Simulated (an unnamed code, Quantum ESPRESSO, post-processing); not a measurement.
# Screening and band shifts of honeycomb SiC, 1 layer, part 5 of 6

Aim: how honeycomb SiC, 1 layer screens a field along its normal, and what the field does to its bands.

Quantum ESPRESSO 7.5; plane-wave DFT, RPBE, GBRV ultrasoft pseudopotentials made under PBE; geometry and cross-check by the unnamed code with PAW datasets.

So far. Step 11 (Self-consistent run: field 0.4 V/Å): The dipole goes from 0.0000 to 0.0502 e Å, 0.1254 e Å per V/Å. Step 12 (Electrostatic potential): The slope in the vacuum is 0.400 eV/Å for an applied 0.40 V/Å, as it should be.

## (13) Bands along a path: field 0.4 V/Å

Input file f3.bands.in:

```
&control
  prefix = 'f3.bands'
  outdir = './out'
  pseudo_dir = './pseudo'
  calculation = 'bands'
  tefield = .true.
  dipfield = .true.
/
&system
  ibrav = 0
  nat = 2
  ntyp = 2
  ecutwfc = 40
  ecutrho = 200
  input_dft = 'rpbe'
  occupations = 'smearing'
  smearing = 'fd'
  degauss = 0.004
  edir = 3
  emaxpos = 0.97
  eopreg = 0.04
  eamp = 0.00777876
  nbnd = 10
/
&electrons
  conv_thr = 1e-07
  mixing_beta = 0.4
  electron_maxstep = 120
  mixing_mode = 'local-TF'
/
ATOMIC_SPECIES
  C   12.0110  c_pbe_v1.2.uspp.F.UPF
  Si  28.0850  si_pbe_v1.uspp.F.UPF
CELL_PARAMETERS angstrom
  3.09662585152473 0.00000000000000 0.00000000000000
  -1.54831292576236 2.68175665343603 -0.00000000000000
  0.00000000000000 -0.00000000000000 17.00000000000000
ATOMIC_POSITIONS crystal
  C   0.666666666667 0.333333333333 0.499999292395
  Si  0.333333333333 0.666666666667 0.500000707605
K_POINTS crystal_b
4
  0.0000000000 0.0000000000 0.0000000000 14
  0.5000000000 0.0000000000 0.0000000000 14
  0.3333333333 0.3333333333 0.0000000000 14
  0.0000000000 0.0000000000 0.0000000000 1
```

Started as:

```sh
> cp -r out/f3.save out/f3.bands.save
> cp out/f3.xml out/f3.bands.xml
> OMP_NUM_THREADS=1 mpirun -n 2 pw.x -nk 2 -in f3.bands.in > f3.bands.out
```

Numbers of over 12 decimals in the logs are rounded to 6 here.

The log of the run:

```text
[banner, memory and clock lines left out]
Program PWSCF v.7.5 starts
[citation notice left out]

[...]
bravais-lattice index     =            0
     lattice parameter (alat)  =       5.8518  a.u.
     unit-cell volume          =     952.6944 (a.u.)^3
     number of atoms/cell      =            2
     number of atomic types    =            2
     number of electrons       =         8.00
     number of Kohn-Sham states=           10
     kinetic-energy cutoff     =      40.0000  Ry
     charge density cutoff     =     200.0000  Ry
     Exchange-correlation= RPBE
                           (   1   4  44   4   0   0   0)

[...]
PseudoPot. # 1 for C  read from file:
     ./pseudo/c_pbe_v1.2.uspp.F.UPF
     Pseudo is Ultrasoft + core correction, Zval =  4.0
     Generated by new atomic code, or converted to UPF format
     Using radial grid of  721 points,  4 beta functions with:
                l(1) =   0
                l(2) =   0
                l(3) =   1
                l(4) =   1
     Q(r) pseudized with  8 coefficients,  rinner =    1.100   1.100   1.100

     PseudoPot. # 2 for Si read from file:
     ./pseudo/si_pbe_v1.uspp.F.UPF
     Pseudo is Ultrasoft + core correction, Zval =  4.0
     Generated by new atomic code, or converted to UPF format
     Using radial grid of  899 points,  6 beta functions with:
                l(1) =   0
                l(2) =   0
                l(3) =   1
                l(4) =   1
                l(5) =   2
                l(6) =   2
     Q(r) pseudized with  8 coefficients,  rinner =    0.900   0.900   0.900
                                                       0.900   0.900

     atomic species   valence    mass     pseudopotential
     C                 4.00    12.01100     C ( 1.00)
     Si                4.00    28.08500     Si( 1.00)

     No symmetry found

[...]
number of k points=    43  Fermi-Dirac smearing, width (Ry)=  0.0040
[...]
Dense  grid:    45535 G-vectors     FFT dimensions: (  27,  27, 150)

     Smooth grid:    32583 G-vectors     FFT dimensions: (  24,  24, 135)

     The potential is recalculated from file :
     ./out/f3.bands.save/charge-density

     negative rho (up, down):  4.931E-04 0.000E+00

     Adding external electric field

     Computed dipole along edir(3) :
        Dipole                0.0948 Ry au,          0.2410 Debye
        Dipole field          0.0013 Ry au,

        E field amplitude [Ha a.u.]:  7.7788E-03
        Potential amp.        0.4026 Ry
        Total length         30.8403 bohr

     Starting wfcs are    8 randomized atomic wfcs +    2 random wfcs

     Band Structure Calculation
     Davidson diagonalization with overlap

     ethr =  1.25E-09,  avg # of iterations = 49.0

     End of band structure calculation

          k = 0.0000 0.0000 0.0000 (  4031 PWs)   bands (ev):

   -16.4364  -6.4998  -4.1069  -4.1069   0.0266   0.6254   1.8760   3.1604
     3.7995   4.7520

          k = 0.0357 0.0206 0.0000 (  4027 PWs)   bands (ev):

   -16.4155  -6.4778  -4.2040  -4.1329   0.0578   0.6573   1.9036   3.1910
     3.8262   4.6992

[...]
```

This step gave:

* gap by band count: 2.583 eV

Band numbers count within the set of bands kept for display. The electronic bands at the labelled points (eV, zero at the highest filled level of the SCF mesh; v1 is the highest filled band, c1 the lowest empty one):

| point | v3 | v2 | v1 | c1 | c2 | c3 | c4 |
| --- | --- | --- | --- | --- | --- | --- | --- |
| Γ | -3.73 | -1.34 | -1.34 | 2.79 | 3.39 | 4.64 | 5.93 |
| halfway | -4.51 | -2.69 | -2.21 | 3.99 | 4.55 | 5.39 | 5.82 |
| M | -7.86 | -2.86 | -0.69 | 2.59 | 3.90 | 7.88 | 8.18 |
| halfway | -7.60 | -4.26 | -0.42 | 2.66 | 5.64 | 8.09 | 8.31 |
| K | -7.26 | -5.63 | 0.00 | 2.58 | 7.02 | 7.26 | 8.89 |
| halfway | -4.85 | -3.04 | -2.35 | 4.48 | 5.10 | 5.31 | 6.38 |
| Γ | -3.73 | -1.34 | -1.34 | 2.79 | 3.39 | 4.64 | 5.93 |

The electronic bands as a text plot (rows in eV, shown from -7.9 to 6.6 only):

```
    6.3 |+ ++++++  + +++++          ++        +++++ +++++++++++++
    5.7 |++      ++++  +           +             +++  +++       +
    5.1 |    ++++++ +++          ++                +++   +++++
    4.5 |++++    ++++++         +                ++++++++     +++
    3.9 |    +++++++   +++++++++               ++     +++++++
    3.3 |++++++++       +++                   +          ++++++++
    2.7 |++++              +++++++++++++++++++               ++++
    2.1 |
    1.5 |
    0.9 |
    0.3 |                               **
   -0.3 |                       ********  ****
   -0.9 |                 ******              ***
   -1.5 |*******       ***                       **        ******
   -2.2 |    *  *******                            ***  *****
   -2.8 |     ** *** ***********                    *******
   -3.4 |  ******               *                  *    ******
   -4.0 |**      **              **              **   **      ***
   -4.6 |          *               ***        ***   **
   -5.2 |           *                 *     **     *
   -5.8 |            **                *****     **
   -6.4 |              *                       **
   -7.0 |               **               ******
   -7.6 |                 ***************
         Γ                   M           K                      Γ
```

Upper empty bands that drop with the field can be states of the vacuum, held by the sawtooth; they depend on the cell's width.

Along this path the valence top lies at K and the conduction bottom at K.

## (14) Valence density

plot_num = 0 writes the valence density.

Input file f0.rho.in:

```
&inputpp
  prefix = 'f0'
  outdir = './out'
  filplot = 'f0.rho.dat'
  plot_num = 0
/
```

Started as:

```sh
> OMP_NUM_THREADS=1 mpirun -n 2 pp.x -in f0.rho.in > f0.rho.out
```

The log of the run:

```text
[banner, memory and clock lines left out]
Program POST-PROC v.7.5 starts

          URL

     ./out/f0.save/

     IMPORTANT: XC functional enforced from input :
     Exchange-correlation= RPBE
                           (   1   4  44   4   0   0   0)
     Any further DFT definition will be discarded
     Please, verify this is what you really want

     negative rho (up, down):  4.954E-04 0.000E+00

     Adding external electric field

     Computed dipole along edir(3) :
        Dipole                0.0000 Ry au,          0.0000 Debye
        Dipole field          0.0000 Ry au,

        Potential amp.       -0.0000 Ry
        Total length         30.8403 bohr

     Calling punch_plot, plot_num =   0
     Writing data to file  f0.rho.dat
     Message from routine chdens:
     namelist plot not found or invalid, exiting

Note: The following floating-point exceptions are signalling: IEEE_UNDERFLOW_FLAG IEEE_DENORMAL
Note: The following floating-point exceptions are signalling: IEEE_UNDERFLOW_FLAG IEEE_DENORMAL
```

Numbers from this step:

| Quantity | Value |
| --- | --- |
| electrons by integration | 8.000 e |

Mean over planes. Table of valence density, planar mean by z:

z (Å), valence density, planar mean (e/Å³) and a bar:
```
        4      0.000 
        5      0.000 
        6      0.002 
        7      0.038 ###
        8      0.435 ##############################
        9      0.435 ##############################
       10      0.038 ###
       11      0.002 
       12      0.000 
       13      0.000
```

Valence density in the ca plane at fractional y = 0.333, with atoms of C within 0.2 Å of it. It is the smooth field of the valence electrons, not physical close to the nuclei.

Ten steps, logarithmic in the rise over the least value, from '0' (0.0 e/Å³) to '9' (1.6 e/Å³), each cell a mean:
```
00000000000000000135788864210000000000000000
00000000000000000135899974210000000000000000
00000000000000000136899974210000000000000000
00000000000000000135899974210000000000000000
00000000000000000135688764210000000000000000
00000000000000000124567653100000000000000000
00000000000000000124566643100000000000000000
00000000000000000124677653200000000000000000
```
Columns run along c (17.0 Å), rows up along a (3.1 Å). Atoms in or near the plane, at fractional coordinates: C at (0.50, 0.67).

The density integrates to 8.000 electrons, as the 8 of the input ask.

## (15) Density by pp.x

Input file f2.rho.in:

```
&inputpp
  prefix = 'f2'
  outdir = './out'
  filplot = 'f2.rho.dat'
  plot_num = 0
/
```

Started as:

```sh
> OMP_NUM_THREADS=1 mpirun -n 2 pp.x -in f2.rho.in > f2.rho.out
```

## (16) Charge moved by a field of 0.2 V/Å

Numbers from this step:

```
largest charge moved across a plane : 0.001064 e/Å²
dipole step                         : -0.5459 eV
```

The planar mean by z:

z (Å), planar mean (e/Å³) and a bar from the least value:
```
      2.5    0.00000 ###############
      3.0    0.00000 ###############
      3.5    0.00000 ###############
      4.0    0.00000 ###############
      4.5    0.00001 ###############
      5.0    0.00002 ###############
      5.5    0.00005 ################
      6.0    0.00013 ##################
      6.5    0.00032 #####################
      7.0    0.00067 ############################
      7.5    0.00080 ##############################
      8.0    0.00009 #################
      8.5    0.00001 ###############
      9.0   -0.00012 #############
      9.5   -0.00082 
     10.0   -0.00067 ###
     10.5   -0.00031 ##########
     11.0   -0.00012 #############
     11.5   -0.00004 ##############
     12.0   -0.00001 ###############
     12.5    0.00000 ###############
     13.0    0.00000 ###############
     13.5    0.00000 ###############
     14.0    0.00000 ###############
```

Running integral, electrons below z against z:

z (Å), running integral, electrons below z (e/Å²) and a bar:
```
        3    0.00000 
        4    0.00000 
        5    0.00001 
        6    0.00007 ##
        7    0.00045 #############
        8    0.00106 ##############################
        9    0.00105 ##############################
       10    0.00036 ##########
       11    0.00005 #
       12    0.00001 
       13    0.00000 
       14    0.00000
```

## (17) Polarisability from the dipole between 0 and 0.1 V/A

Read from the output:

* change of slope in the vacuum: 0.10000 eV/Å
* polarisability a cell: 1.805 Å³
* sheet polarisability 4πα/A: 2.731 Å

Change of the potential energy, second field less first against z:

z (Å), change of the potential energy, second field less first (eV) and a bar from the least value:
```
      0.0     -0.356 #######
      0.5     -0.663 
      1.0     -0.613 #
      1.5     -0.563 ##
      2.0     -0.513 ####
      2.5     -0.463 #####
      3.0     -0.413 ######
      3.5     -0.363 #######
      4.0     -0.313 ########
      4.5     -0.263 #########
      5.0     -0.213 ###########
      5.5     -0.164 ############
      6.0     -0.115 #############
      6.5     -0.070 ##############
      7.0     -0.032 ###############
      7.5     -0.009 ###############
      8.0     -0.003 ################
      8.5      0.000 ################
      9.0      0.003 ################
      9.5      0.010 ################
     10.0      0.033 ################
     10.5      0.071 #################
     11.0      0.116 ##################
     11.5      0.165 ###################
     12.0      0.214 #####################
     12.5      0.264 ######################
     13.0      0.314 #######################
     13.5      0.364 ########################
     14.0      0.414 #########################
     14.5      0.464 ##########################
     15.0      0.514 ############################
     15.5      0.564 #############################
     16.0      0.614 ##############################
     16.5      0.594 ##############################
```

## (18) Dipole against field

Table of dipole along the normal, dipole moment by applied field:

| applied field (V/Å) | dipole along the normal, dipole moment (e·Å) |
| --- | --- |
| 0.000 | 0 |
| 0.100 | 0.0125 |
| 0.200 | 0.0251 |
| 0.400 | 0.0502 |

## (19) Cross-check with the unnamed code: field 0.1 V/Å

A second code with its own PAW datasets, on the same atoms.

Level of this step: plane-wave DFT, PBE, unnamed-code PAW (unnamed code).

Input file input.yaml:

```yaml
crystal:
  lattice:
    - [3.0966258515, 0.0, 0.0]
    - [-1.5483129258, 2.6817566534, 0.0]
    - [0.0, 0.0, 17.0]
  atoms:
    - { symbol: C, position: [0.6666666667, 0.3333333333, 0.4999992924] }
    - { symbol: Si, position: [0.3333333333, 0.6666666667, 0.5000007076] }
kpoints:
  mp_grid: { grid: [12, 12, 1] }
hamiltonian:
  xc: pbe
scf:
  occupations: { method: fermi_dirac, width: 0.054 }
  convergence: { dr2_threshold: 1.0e-09 }
efield:
  axis: 3
  dipole_correction: true
  ramp_position: 0.97
  ramp_width: 0.04
  amplitude: 0.1
output:
  write_potential: true
  write_density: true
  volumetric_format: npy
```

Started as:

```sh
> dft run input.yaml --threads 2 --pin off --max-ram 4096MiB --backend cpu --events-out ev --progress --plain --runs-dir out
```

The log of the run:

```text
[...]
Crystal: 2 atoms, lattice volume = 141.175 Å³
Basis set: ecut = 420 eV, 2733 PW (Γ)
Bands: 8, of which v1, the nominal top of the filled ones, is band 4 counted from 1 (3 counted from 0)
Symmetry: 6 space group operations
k-points: 19 of 144 (time reversal used)
[...]
SCF iter   1: F=—  HF=-888.905572 eV  |F-HF|=—  |Δ(HF+E_count)|=         —  Δρ=6.77e-2  dr2=9.28e0  ethr=3.10e-3  p=0.014 e·Å  D=1.77e-2 V/Å  ΔV_dip=-0.30 eV  dr2_dipole=4.32e-5  V_vac-E_F(+/−)=7.77/6.53 eV  ⟨swp⟩=7.7  Hψ=1557  notcnv=0
[...]
SCF iter  10: F=-886.153781 eV  HF=-886.153781 eV  |F-HF|=3.41e-12  |Δ(HF+E_count)|=  9.87e-11  Δρ=1.58e-7  dr2=1.94e-11  ethr=1.25e-11  p=0.013 e·Å  D=1.61e-2 V/Å  ΔV_dip=-0.27 eV  dr2_dipole=2.99e-14  V_vac-E_F(+/−)=4.38/3.12 eV  ⟨swp⟩=6.2  Hψ=1027  notcnv=0
SCF 1 converged in 10 iterations: F = -886.153781 eV  dr2 = 1.94e-11
[...]
SCF converged after 10 iterations
Free energy (F): -886.153781 eV
[...]
Internal energy: -886.153781 eV  (E = F + TS)
E sigma→0 (E₀):  -886.153781 eV
Fermi energy:    -1.633044 eV
Dipole field:    D = 0.016127 V/Å  (p = 0.012582 e·Å, saw-weighted, corrected)
Work function:   not extracted (applied field tilts the vacuum); planar V_es + V_field profile in the machine report
[...]
--- Band table (eV; the first three rows and the last of 19) ---
[...]
```

Wall time 2.1 s (2 threads); peak memory 0.39 GiB.

Numbers from this step:

| Property | Result |
| --- | --- |
| free energy | -886.1538 eV |
| Fermi energy | -1.633 eV |
| gap by band count | 2.544 eV |
| dipole along the normal | 0.01258 e·Å |

At 0.1 V/Å the unnamed code's dipole is 0.0126 e Å against 0.0125 from pw.x, under another functional.

## (20) Cross-check with the unnamed code: field -0.1 V/Å

input.yaml, as its differences from the input of step 19:

```diff
@@ -20,3 +20,3 @@
   ramp_width: 0.04
-  amplitude: 0.1
+  amplitude: -0.1
 output:
```

The log of the run:

```text
[...]
Crystal: 2 atoms, lattice volume = 141.175 Å³
Basis set: ecut = 420 eV, 2733 PW (Γ)
Bands: 8, of which v1, the nominal top of the filled ones, is band 4 counted from 1 (3 counted from 0)
Symmetry: 6 space group operations
k-points: 19 of 144 (time reversal used)
[...]
Free energy (F): -886.153780 eV
[...]
Internal energy: -886.153780 eV  (E = F + TS)
E sigma→0 (E₀):  -886.153780 eV
Fermi energy:    -1.661567 eV
Dipole field:    D = -0.016113 V/Å  (p = -0.012571 e·Å, saw-weighted, corrected)
Work function:   not extracted (applied field tilts the vacuum); planar V_es + V_field profile in the machine report
[...]
--- Band table (eV; the first three rows and the last of 19) ---
[...]
[key lines of the parts left out:]
SCF converged after 10 iterations
```

It took 1.9 s on 2 threads; peak memory 0.39 GiB.

Read from the output:

- Fermi energy: -1.662 eV
- dipole along the normal: -0.01257 e·Å

## (21) Dipole against field, the unnamed code

Dipole along the normal, dipole moment against applied field:

| applied field (V/Å) | dipole along the normal, dipole moment (e·Å) |
| --- | --- |
| -0.1000 | -0.0126 |
| 0.0000 | 3.6e-7 |
| 0.1000 | 0.0126 |

(Continued in part 6 of 6.)

[Logs are printed without paths, hosts, clocks, repeated set-up lines and the standing remarks that a program may print on its own settings, such as how far it seeks lower states.]

[Hosts, paths, dates, database ids (printed as entryN), source tags and the programs' standing remarks are cut or masked in the printed files.]

[Maps of the electrostatic potential energy from the unnamed code leave out the sawtooth potential of an applied field or a dipole correction, so their vacuum need not be flat; planar profiles and work functions include it.]
